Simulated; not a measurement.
# SiC/GaN/TiB2: a contact from a semiconductor to a metal

Aim: where the metal's Fermi level sits in the semiconductor's gap in SiC/GaN/TiB2, and what the stack passes. The semiconductor is SiC zinc blende(111), undoped, with its far face capped by hydrogen, and the metal is TiB2 AlB2(0001), with GaN zinc blende(111) between them (whole bilayers). After relaxation the nearest pair at the metal is Ti–Ga at 2.99 Å, at a slant. The common net has a side of 3.097 Å, which strains the semiconductor by +0.0 %, the layer between by -3.7 % and the metal by +2.2 %, against typed lattice constants near PBE's. The first steps treat the bulk crystals alone.

Program: an electronic-structure code. Level of theory: PBE DFT, plane waves, PAW files, in the first sound run; inputs show where later runs differ. Results are calculated unless marked as measured.

### Step 1. The starting structure

The structure is cubic, space group F-43m (No. 216). The conventional cell has a = 4.380 Å, b = 4.380 Å, c = 4.380 Å, α = 90.00°, β = 90.00°, γ = 90.00°. Si has 4 C at 1.90 Å nearest. C has 4 Si at 1.90 Å nearest. Farther neighbours are not listed.

### Step 2. Layer spacing of the electrode, 6 atoms, electrode SiC zinc blende(111)

The electrode is held to the junction's net and relaxed along the normal; its spacing is used for the ideal lead layers.

Input file input.yaml:

```yaml
crystal:
  lattice:
    - [3.097, 0.0, 0.0]
    - [-1.5485, 2.6820806755, 0.0]
    - [0.0, 0.0, 7.5866014998]
  atoms:
    - { symbol: Si, position: [0.0, 0.0, 0.0] }
    - { symbol: C, position: [0.0, 0.0, 0.25] }
    - { symbol: Si, position: [0.3333333333, 0.6666666667, 0.3333333333] }
    - { symbol: C, position: [0.3333333333, 0.6666666667, 0.5833333333] }
    - { symbol: Si, position: [0.6666666667, 0.3333333333, 0.6666666667] }
    - { symbol: C, position: [0.6666666667, 0.3333333333, 0.9166666667] }
kpoints:
  mp_grid: { grid: [12, 12, 4] }
scf:
  occupations: { method: fermi_dirac, width: 0.1 }
  max_iter: 150
hamiltonian:
  xc: pbe
relax:
  f_tol: 0.01
  max_steps: 40
  cell: { fix: [a, b, angles] }
```

The run is started by

```
$ dft run input.yaml --threads 4 --pin off --max-ram 16384MiB --backend cpu --events-out ev --progress --plain --runs-dir out
```

Numbers of over 12 decimals in the logs are rounded to 6 here.

The program printed:

```text
Engine: dft, aarch64-unknown-linux-gnu
Pseudopotentials: kind: paw
Pseudopotential: Si, paw, valence charge 4, recommended cutoff 420 eV (normal), Si.paw
Pseudopotential: C, paw, valence charge 4, recommended cutoff 420 eV (normal), C.paw
Functional definition: PBE
  parameter kappa = 0.804
  parameter beta = 0.066725
  exchange = pbe_x(kappa = kappa, mu = beta*pi^2/3)
  correlation = pbe_c(beta = beta)
Crystal: 6 atoms, lattice volume = 63.017 Å³
Basis set: ecut = 420 eV, 1225 PW (Γ), exchange–correlation on 48×48×108 points (8 copies of the dense FFT grid, shifted against one another)
Bands: 18, of which v1, the nominal top of the filled ones, is band 12 counted from 1 (11 counted from 0)
Symmetry: 18 space group operations
Space group: R3m (ITA 160), of the structure as read, at distance tolerance 4.0e-5 Å
k-points: 69 of 576 (time reversal used)
Non-local potential: Si, projectors of the file, l = 0: 2, l = 1: 2, l = 2: 2
Non-local potential: C, projectors of the file, l = 0: 2, l = 1: 2, l = 2: 1
PAW form: soft (Blöchl's): semilocal exchange-correlation on the pseudo side does not see the compensation charge
PAW one-centre angular grid: Si, 110 points (default); XC on 64 Gauss nodes
PAW one-centre angular grid: C, 110 points (default); XC on 64 Gauss nodes
Initial density: superposition of atomic densities (neutral atoms: chi_scale 0, normalization atom), corrected by the library's trained network
Initial wavefunctions: pseudopotential atomic-orbital guess
Functional: x = pbe(κ = 0.804, μ = 0.219515), c = pbe(β = 0.066725)
SCF iter   1: F=—  HF=-2661.480583 eV  |F-HF|=—  |Δ(HF+E_count)|=         —  Δρ=2.38e-3  dr2=3.80e-3  ethr=1.77e-3  ⟨swp⟩=5.7  Hψ=7146  notcnv=0
preconditioner: auto → none  [insulator: Δε(μ)=1.348 eV  Ē_g=11.854 eV  σ=0.100 eV  W_gap=1.00  n_scr=4 (ndim 8)  ℏωp=22.9 eV  f_vac=0.000  D(μ)=0.00/eV (n_scr^D=0)  ε∞_Penn≈4.7]
SCF iter   2: F=—  HF=-2661.480514 eV  |F-HF|=—  |Δ(HF+E_count)|=   6.86e-5  Δρ=5.54e-4  dr2=5.85e-5  ethr=1.58e-5  ⟨swp⟩=2.3  Hψ=2590  notcnv=0
SCF iter   3: F=—  HF=-2661.480679 eV  |F-HF|=—  |Δ(HF+E_count)|=   1.65e-4  Δρ=2.58e-4  dr2=1.20e-5  ethr=2.44e-7  ⟨swp⟩=2.8  Hψ=1980  notcnv=0
iter 4 did not close the SCF: its close was put off for the readings that it lacked (scf_convergence_deferred on its scf_iter line)
SCF iter   4: F=-2661.480725 eV  HF=-2661.480725 eV  |F-HF|=1.88e-7  |Δ(HF+E_count)|=   4.61e-5  Δρ=1.36e-5  dr2=5.17e-8  ethr=5.01e-8  ⟨swp⟩=2.0  Hψ=1946  notcnv=0
iter 5 did not close the SCF: its close was put off for the readings that it lacked (scf_convergence_deferred on its scf_iter line)
SCF iter   5: F=-2661.480725 eV  HF=-2661.480725 eV  |F-HF|=7.41e-10  |Δ(HF+E_count)|=   2.12e-7  Δρ=1.49e-6  dr2=9.24e-10  ethr=2.16e-10  ⟨swp⟩=2.0  Hψ=1968  notcnv=0
SCF iter   6: F=-2661.480725 eV  HF=-2661.480725 eV  |F-HF|=3.09e-11  |Δ(HF+E_count)|=  8.72e-10  Δρ=2.40e-7  dr2=2.16e-11  ethr=3.85e-12  ⟨swp⟩=1.4  Hψ=3467  notcnv=0
SCF 1 converged in 6 iterations: F = -2661.480725 eV  dr2 = 2.16e-11
  greatest PAW one-centre occupation: 0.643 electrons in one spin orbital (limit 2), on the C atom at site 5 (counted from 0), in its partial waves of l = 0
relax step   1: F+E_penalty+E_count = -2661.48072521 eV  Δ(F+E_penalty+E_count) = +0.000e0 eV  max|allowed force component| = 6.019e-4 eV/Å  Δτ_max = 0.0000 Å  P = -0.028 GPa  Ω = 63.017 Å³  fix = [a, b, alpha, beta, gamma]  reactions: a -0.015, b -0.015 GPa  (6 SCF iters, dr2 threshold 1.00e-7 eV, accepted)
Crystal: 6 atoms, lattice volume = 63.013 Å³
Initial density: handed on by an earlier stage of this run
Initial wavefunctions: those handed on with the density
iter 1 solved again at ethr=1.37e-9 eV; its pass at ethr=3.10e-3 eV (dr2=3.29e-7 eV) is discarded
SCF iter   1: F=—  HF=-2661.480711 eV  |F-HF|=—  |Δ(HF+E_count)|=         —  Δρ=2.20e-5  dr2=3.34e-7  ethr=1.37e-9  ⟨swp⟩=2.7  Hψ=6870  notcnv=0
preconditioner: auto → none  [insulator: Δε(μ)=1.373 eV  Ē_g=11.864 eV  σ=0.100 eV  W_gap=1.00  n_scr=4 (ndim 8)  ℏωp=22.9 eV  f_vac=0.000  D(μ)=0.00/eV (n_scr^D=0)  ε∞_Penn≈4.7]
SCF iter   2: F=—  HF=-2661.480735 eV  |F-HF|=—  |Δ(HF+E_count)|=   2.39e-5  Δρ=5.92e-6  dr2=1.72e-8  ethr=1.37e-9  ⟨swp⟩=2.0  Hψ=2070  notcnv=0
iter 3 did not close the SCF: its close was put off for the readings that it lacked (scf_convergence_deferred on its scf_iter line)
SCF iter   3: F=-2661.480735 eV  HF=-2661.480735 eV  |F-HF|=8.64e-11  |Δ(HF+E_count)|=   4.45e-9  Δρ=1.91e-6  dr2=1.30e-9  ethr=7.19e-11  ⟨swp⟩=2.1  Hψ=2054  notcnv=0
iter 4 did not close the SCF: its close was put off for the readings that it lacked (scf_convergence_deferred on its scf_iter line)
SCF iter   4: F=-2661.480735 eV  HF=-2661.480735 eV  |F-HF|=1.64e-11  |Δ(HF+E_count)|=  2.50e-11  Δρ=3.09e-7  dr2=2.37e-11  ethr=5.40e-12  ⟨swp⟩=2.0  Hψ=2072  notcnv=0
iter 5 did not close the SCF: its close was put off for the readings that it lacked (scf_convergence_deferred on its scf_iter line)
SCF iter   5: F=-2661.480735 eV  HF=-2661.480735 eV  |F-HF|=9.09e-13  |Δ(HF+E_count)|=  1.86e-11  Δρ=2.91e-8  dr2=3.26e-13  ethr=1.00e-12  ⟨swp⟩=1.0  Hψ=1242  notcnv=0
iter 6 did not close the SCF: its close was put off for the readings that it lacked (scf_convergence_deferred on its scf_iter line)
SCF iter   6: F=-2661.480735 eV  HF=-2661.480735 eV  |F-HF|=4.55e-13  |Δ(HF+E_count)|=  4.55e-13  Δρ=5.73e-9  dr2=1.10e-14  ethr=1.00e-12  ⟨swp⟩=1.0  Hψ=1242  notcnv=0
SCF iter   7: F=-2661.480735 eV  HF=-2661.480735 eV  |F-HF|=0.00e0  |Δ(HF+E_count)|=  1.36e-12  Δρ=1.24e-9  dr2=7.56e-16  ethr=1.00e-12  ⟨swp⟩=1.0  Hψ=2760  notcnv=0
SCF 2 converged in 7 iterations: F = -2661.480735 eV  dr2 = 7.56e-16
relax step   2: F+E_penalty+E_count = -2661.48073472 eV  Δ(F+E_penalty+E_count) = -9.504e-6 eV  max|allowed force component| = 1.022e-3 eV/Å  Δτ_max = 0.0000 Å  P = -0.011 GPa  Ω = 63.013 Å³  energy of the carried Pulay correction = +8.637e-6 eV  fix = [a, b, alpha, beta, gamma]  reactions: a -0.010, b -0.010 GPa  (7 SCF iters, dr2 threshold 7.10e-9 eV, accepted)
Initial wavefunctions: pseudopotential atomic-orbital guess (no wavefunctions were taken with the density)
iter 1 solved again at ethr=7.88e-8 eV; its pass at ethr=3.10e-3 eV (dr2=1.89e-5 eV) is discarded
SCF iter   1: F=—  HF=-2661.480711 eV  |F-HF|=—  |Δ(HF+E_count)|=         —  Δρ=4.10e-6  dr2=4.73e-9  ethr=7.88e-8  ⟨swp⟩=3.0  Hψ=10492  notcnv=0
eigensolver tolerance schedule: the retry pair's looser diagonalisation over-reported the residual by 3996.91 of it (diagonalisation noise at 0.11 of the residual, at the tolerance the schedule requests for it); recorded, not acted on — ethr = c·dr2/N_el stays at c = 1.0e-1
SCF iter   2: F=—  HF=-2661.480735 eV  |F-HF|=—  |Δ(HF+E_count)|=   2.40e-5  Δρ=2.24e-6  dr2=1.79e-9  ethr=1.97e-11  ⟨swp⟩=3.0  Hψ=2815  notcnv=0
SCF iter   3: F=—  HF=-2661.480735 eV  |F-HF|=—  |Δ(HF+E_count)|=  2.13e-10  Δρ=1.44e-6  dr2=6.54e-10  ethr=7.44e-12  ⟨swp⟩=1.0  Hψ=1242  notcnv=0
SCF iter   4: F=—  HF=-2661.480735 eV  |F-HF|=—  |Δ(HF+E_count)|=  4.27e-11  Δρ=9.20e-7  dr2=2.44e-10  ethr=2.73e-12  ⟨swp⟩=1.0  Hψ=1242  notcnv=0
SCF iter   5: F=—  HF=-2661.480735 eV  |F-HF|=—  |Δ(HF+E_count)|=  1.82e-12  Δρ=7.00e-7  dr2=1.37e-10  ethr=1.02e-12  ⟨swp⟩=1.0  Hψ=1242  notcnv=0
SCF iter   6: F=—  HF=-2661.480735 eV  |F-HF|=—  |Δ(HF+E_count)|=  9.09e-13  Δρ=5.39e-7  dr2=8.16e-11  ethr=1.00e-12  ⟨swp⟩=1.0  Hψ=1242  notcnv=0
iter 7 did not close the SCF: its close was put off for the readings that it lacked (scf_convergence_deferred on its scf_iter line)
SCF iter   7: F=-2661.480735 eV  HF=-2661.480735 eV  |F-HF|=1.82e-12  |Δ(HF+E_count)|=  9.09e-13  Δρ=2.86e-7  dr2=2.31e-11  ethr=1.00e-12  ⟨swp⟩=1.0  Hψ=1242  notcnv=0
iter 8 did not close the SCF: its close was put off for the readings that it lacked (scf_convergence_deferred on its scf_iter line)
SCF iter   8: F=-2661.480735 eV  HF=-2661.480735 eV  |F-HF|=4.55e-13  |Δ(HF+E_count)|=  9.09e-13  Δρ=1.04e-7  dr2=3.04e-12  ethr=1.00e-12  ⟨swp⟩=1.0  Hψ=1242  notcnv=0
iter 9 did not close the SCF: its close was put off for the readings that it lacked (scf_convergence_deferred on its scf_iter line)
SCF iter   9: F=-2661.480735 eV  HF=-2661.480735 eV  |F-HF|=4.55e-13  |Δ(HF+E_count)|=  9.09e-13  Δρ=3.64e-8  dr2=3.63e-13  ethr=1.00e-12  ⟨swp⟩=1.0  Hψ=1242  notcnv=0
iter 10 did not close the SCF: its close was put off for the readings that it lacked (scf_convergence_deferred on its scf_iter line)
SCF iter  10: F=-2661.480735 eV  HF=-2661.480735 eV  |F-HF|=1.36e-12  |Δ(HF+E_count)|=  4.55e-13  Δρ=3.81e-10  dr2=8.67e-17  ethr=1.00e-12  ⟨swp⟩=1.0  Hψ=1242  notcnv=0
SCF iter  11: F=-2661.480735 eV  HF=-2661.480735 eV  |F-HF|=9.09e-13  |Δ(HF+E_count)|=  9.09e-13  Δρ=4.02e-10  dr2=8.26e-17  ethr=1.00e-12  ⟨swp⟩=1.0  Hψ=2766  notcnv=0
SCF 3 converged in 11 iterations: F = -2661.480735 eV  dr2 = 8.26e-17
relax step   3: F+E_penalty+E_count = -2661.48073472 eV  Δ(F+E_penalty+E_count) = +2.274e-12 eV  max|allowed force component| = 1.022e-3 eV/Å  Δτ_max = 0.0000 Å  P = -0.012 GPa  Ω = 63.013 Å³  fix = [a, b, alpha, beta, gamma]  reactions: a -0.011, b -0.011 GPa  stress off target by 1.37e-2 GPa on what of the cell is left free  SCF on the basis re-selected at this cell (its energy is not comparable with the rows above)  (11 SCF iters)
basis re-selected at this cell: Δ(F+E_penalty+E_count) = +2.274e-12 eV, ΔP = -0.000 GPa vs the last step (what re-selecting the basis moved, of the pressure what is left beyond the Pulay correction that the steps carried, after the strain that the cell walked since its last selection, with what the two solves' SCF thresholds leave and, on support functions, any second-order correction that the steps lacked; it is no  [...]
SCF converged after 11 iterations
Free energy (F): -2661.480735 eV
Harris-Foulkes:  -2661.480735 eV  (|F-HF|=9.09e-13)
Internal energy: -2661.480680 eV  (E = F + TS)
E sigma→0 (E₀):  -2661.480708 eV
Entropy (-TS):   -0.000054 eV (-0.009 meV/atom)
Fermi energy:    10.071551 eV
--- Per-component energies (eV) ---
  E_band       = 82.509951
  E_kinetic    = 404.742827
  E_local      = -315.956988  (includes V_loc(G=0)·N_el)
  E_nonlocal   = 154.990211
  E_hartree    = 96.611039
  E_xc         = -315.708293
  E_vxc        = -327.066085  (∫ρ·V_xc dr)
  E_paw        = -1836.062422  (= ΣΔE_a)
  E_vpaw       = -27.422126  (= ΣTr[D̂ρ^β])
  E_aug_tail   = 0.000034  (compensation charges beyond the density's cutoff)
  E_ewald      = -850.097088
  E_smearing   = -0.000054  (= −TS)
  E_closure    = 0.000000  (closes the sum)
  Σ components = -2661.480735   (vs F -2661.480735, Δ=0.00e0)
--- Forces (eV/Å), atoms counted from 1 ---
  atom   1  Si    -0.00000000     0.00000000     0.00102225
  atom   2  C      0.00000000    -0.00000000    -0.00102214
  atom   3  Si    -0.00000000     0.00000000     0.00102225
  atom   4  C      0.00000000    -0.00000000    -0.00102214
  atom   5  Si    -0.00000000     0.00000000     0.00102225
  atom   6  C      0.00000000    -0.00000000    -0.00102214
  max |Σ_I F_I| component: 3.54e-7 eV/Å
--- Stress (GPa, compression-positive) ---
       -0.010601       0.000000      -0.000000
        0.000000      -0.010601      -0.000000
       -0.000000      -0.000000      -0.013740
  P = ⅓ Tr σ = -0.0116 GPa (-0.116 kbar)
--- Relaxed structure (2 steps of the walk, 2 accepted, 1 SCFs on fresh bases) ---
  F+E_penalty+E_count = -2661.48073472 eV   max|allowed force component| = 1.022e-3 eV/Å   (the final SCF, on the basis selected at the relaxed cell)
  cell:  # Å, volume = 63.0125 Å³
    - [3.097000, 0, 0]
    - [-1.548500, 2.682081, 0]
    - [0, 0, 7.586017]
  atoms:
    - { symbol: Si, position: [0, 0, -3.873759538431512e-6] }
    - { symbol: C, position: [0, 0, 0.250004] }
    - { symbol: Si, position: [0.333333, 0.666667, 0.333329] }
    - { symbol: C, position: [0.333333, 0.666667, 0.583337] }
    - { symbol: Si, position: [0.666667, 0.333333, 0.666663] }
    - { symbol: C, position: [0.666667, 0.333333, 0.916671] }
```

It took 6.7 s on 4 threads of Arm Neoverse V2, shared host; peak memory 0.41 GiB.

Little changed from the start: no atom moved by 0.005 Å and no cell edge by 0.1 %.

This step gave:

| Property | Result |
| --- | --- |
| free energy | -2661.4807 eV |
| Fermi energy | 10.07 eV |
| pressure | -0.01165 GPa |

### Step 3. Layer spacing of the electrode, 3 atoms, electrode TiB2 AlB2(0001)

System of this step: TiB2. It takes space group P6/mmm (No. 191, hexagonal). The conventional cell has a = 3.097 Å, b = 3.097 Å, c = 3.180 Å, α = 90.00°, β = 90.00°, γ = 120.00°. Ti has 12 B at 2.39 Å nearest. Nearest to B lie 3 B at 1.79 Å and 6 Ti at 2.39 Å. Farther neighbours are not listed.

The electrode is held to the junction's net and relaxed along the normal; its spacing is used for the ideal lead layers.

input.yaml, the sections that differ from step 2:

```yaml
crystal:
  lattice:
    - [3.097, 0.0, 0.0]
    - [-1.5485, 2.6820806755, 0.0]
    - [0.0, 0.0, 3.1800042904]
  atoms:
    - { symbol: Ti, position: [0.0, 0.0, 0.0] }
    - { symbol: B, position: [0.3333333333, 0.6666666667, 0.5] }
    - { symbol: B, position: [0.6666666667, 0.3333333333, 0.5] }
kpoints:
  mp_grid: { grid: [12, 12, 10] }
# scf, hamiltonian, relax: as in step 2
```

The program printed:

```text
[...]
Crystal: 3 atoms, lattice volume = 26.414 Å³
Basis set: ecut = 420 eV, 527 PW (Γ), exchange–correlation on 48×48×48 points (8 copies of the dense FFT grid, shifted against one another)
Bands: 13, of which v1, the nominal top of the filled ones, is band 9 counted from 1 (8 counted from 0)
Symmetry: 24 space group operations
[...]
k-points: 114 of 1440
[...]
SCF iter   1: F=—  HF=-2814.653807 eV  |F-HF|=—  |Δ(HF+E_count)|=         —  Δρ=3.23e-3  dr2=2.31e-3  ethr=1.77e-3  ⟨swp⟩=4.4  Hψ=7238  notcnv=0
[...]
SCF iter   6: F=-2814.653053 eV  HF=-2814.653053 eV  |F-HF|=1.50e-11  |Δ(HF+E_count)|=  4.91e-11  Δρ=4.37e-7  dr2=4.33e-11  ethr=5.88e-12  ⟨swp⟩=1.1  Hψ=4374  notcnv=0
SCF 1 converged in 6 iterations: F = -2814.653053 eV  dr2 = 4.33e-11
[...]
relax step   1: F+E_penalty+E_count = -2814.65305295 eV  Δ(F+E_penalty+E_count) = +0.000e0 eV  max|allowed force component| = 1.110e-16 eV/Å  Δτ_max = 0.0000 Å  P = -7.940 GPa  Ω = 26.414 Å³  fix = [a, b, alpha, beta, gamma]  reactions: a -12.831, b -12.831 GPa  (6 SCF iters, dr2 threshold 1.00e-7 eV, accepted)
Crystal: 3 atoms, lattice volume = 26.536 Å³
[...]
SCF iter   6: F=-2814.653548 eV  HF=-2814.653548 eV  |F-HF|=0.00e0  |Δ(HF+E_count)|=  2.73e-12  Δρ=8.47e-8  dr2=1.42e-12  ethr=1.00e-12  ⟨swp⟩=1.0  Hψ=3619  notcnv=0
SCF 2 converged in 6 iterations: F = -2814.653548 eV  dr2 = 1.42e-12
relax step   2: F+E_penalty+E_count = -2814.65354829 eV  Δ(F+E_penalty+E_count) = -4.953e-4 eV  max|allowed force component| = 3.516e-16 eV/Å  Δτ_max = 0.0000 Å  P = -8.854 GPa  Ω = 26.536 Å³  energy of the carried Pulay correction = -1.520e-4 eV  fix = [a, b, alpha, beta, gamma]  reactions: a -13.217, b -13.217 GPa  (6 SCF iters, dr2 threshold 3.00e-7 eV, accepted)
Crystal: 3 atoms, lattice volume = 26.528 Å³
[...]
SCF iter   7: F=-2814.653562 eV  HF=-2814.653562 eV  |F-HF|=9.09e-13  |Δ(HF+E_count)|=  1.36e-12  Δρ=6.36e-10  dr2=9.24e-17  ethr=1.00e-12  ⟨swp⟩=1.0  Hψ=3420  notcnv=0
SCF 3 converged in 7 iterations: F = -2814.653562 eV  dr2 = 9.24e-17
relax step   3: F+E_penalty+E_count = -2814.65356154 eV  Δ(F+E_penalty+E_count) = -1.325e-5 eV  max|allowed force component| = 3.562e-16 eV/Å  Δτ_max = 0.0000 Å  P = -8.795 GPa  Ω = 26.528 Å³  energy of the carried Pulay correction = -1.420e-4 eV  fix = [a, b, alpha, beta, gamma]  reactions: a -13.192, b -13.192 GPa  (7 SCF iters, dr2 threshold 4.21e-8 eV, accepted)
[...]
SCF iter   7: F=-2814.653713 eV  HF=-2814.653713 eV  |F-HF|=4.55e-13  |Δ(HF+E_count)|=  4.55e-13  Δρ=1.20e-9  dr2=2.02e-16  ethr=1.00e-12  ⟨swp⟩=1.4  Hψ=3497  notcnv=0
SCF 4 converged in 7 iterations: F = -2814.653713 eV  dr2 = 2.02e-16
relax step   4: F+E_penalty+E_count = -2814.65371326 eV  Δ(F+E_penalty+E_count) = -1.517e-4 eV  max|allowed force component| = 3.562e-16 eV/Å  Δτ_max = 0.0000 Å  P = -8.788 GPa  Ω = 26.528 Å³  fix = [a, b, alpha, beta, gamma]  reactions: a -13.188, b -13.188 GPa  stress off target by 1.10e-2 GPa on what of the cell is left free  SCF on the basis re-selected at this cell (its energy is not comparable with the rows above)  (7 SCF iters)
basis re-selected at this cell: Δ(F+E_penalty+E_count) = -1.517e-4 eV, ΔP = +0.007 GPa vs the last step (what re-selecting the basis moved, of the pressure what is left beyond the Pulay correction that the steps carried, after the strain that the cell walked since its last selection, with what the two solves' SCF thresholds leave and, on support functions, any second-order correction that the steps lacked; it is no m [...]
SCF converged after 7 iterations
Free energy (F): -2814.653713 eV
[...]
Internal energy: -2814.640394 eV  (E = F + TS)
E sigma→0 (E₀):  -2814.647053 eV
Entropy (-TS):   -0.013320 eV (-4.440 meV/atom)
Fermi energy:    14.639261 eV
[...]
--- Stress (GPa, compression-positive) ---
      -13.187956      -0.000000      -0.000000
       -0.000000     -13.187956      -0.000000
       -0.000000      -0.000000       0.010956
  P = ⅓ Tr σ = -8.7883 GPa (-87.883 kbar)
--- Relaxed structure (3 steps of the walk, 3 accepted, 1 SCFs on fresh bases) ---
[...]
cell:  # Å, volume = 26.5280 Å³
    - [3.097000, 0, 0]
    - [-1.548500, 2.682081, 0]
    - [0, 0, 3.193683]
  atoms:
    - { symbol: Ti, position: [0, 0, 0.0] }
    - { symbol: B, position: [0.333333, 0.666667, 0.5] }
    - { symbol: B, position: [0.666667, 0.333333, 0.5] }
```

Run time: 2.9 s. Hardware: 4 threads; peak memory 0.34 GiB; 9.2 s of CPU time.

The steps of the relaxation:

```
step  energy less that of the first step (eV)  largest force component (eV/Å)  pressure (GPa)  volume (Å³)
   1                                   0.0000                          0.0000           -7.94        26.41
   2                                  -0.0005                          0.0000           -8.85        26.54
   3                                  -0.0005                          0.0000           -8.80        26.53
  4*                                  -0.0007                          0.0000           -8.79        26.53
```

Relaxation steps marked * repeat the geometry before them on a plane-wave basis chosen anew for their cell, so energy and pressure can jump there.

The run keeps the 24 symmetry operations that it works with, so distortions that break them were not tested.

```
conventional cell, symmetrised  before  after  change
                         a (Å)   3.097  3.097  -0.0 %
                         b (Å)   3.097  3.097  -0.0 %
                         c (Å)   3.180  3.194  +0.4 %
              volume (Å³/atom)    8.80   8.84  +0.4 %
```

The relaxed structure:

```xyz
3
Lattice="3.0970 0.0000 0.0000 -1.5485 2.6821 0.0000 0.0000 0.0000 3.1937" Properties=species:S:1:pos:R:3 pbc="T T T"
Ti    0.0000    0.0000    0.0000
B     0.0000    1.7881    1.5968
B     1.5485    0.8940    1.5968
```

This step gave:

- free energy: -2814.6537 eV
- Fermi energy: 14.64 eV
- pressure: -8.788 GPa

The cell grew by 0.4 % in volume.

[end of part 1 of 5]

[Logs are printed without paths, hosts, clocks, repeated set-up lines and the standing remarks that a program may print on its own settings, such as how far it seeks lower states.]

[Hosts, paths, dates, database ids (printed as entryN), source tags and the programs' standing remarks are cut or masked in the printed files.]
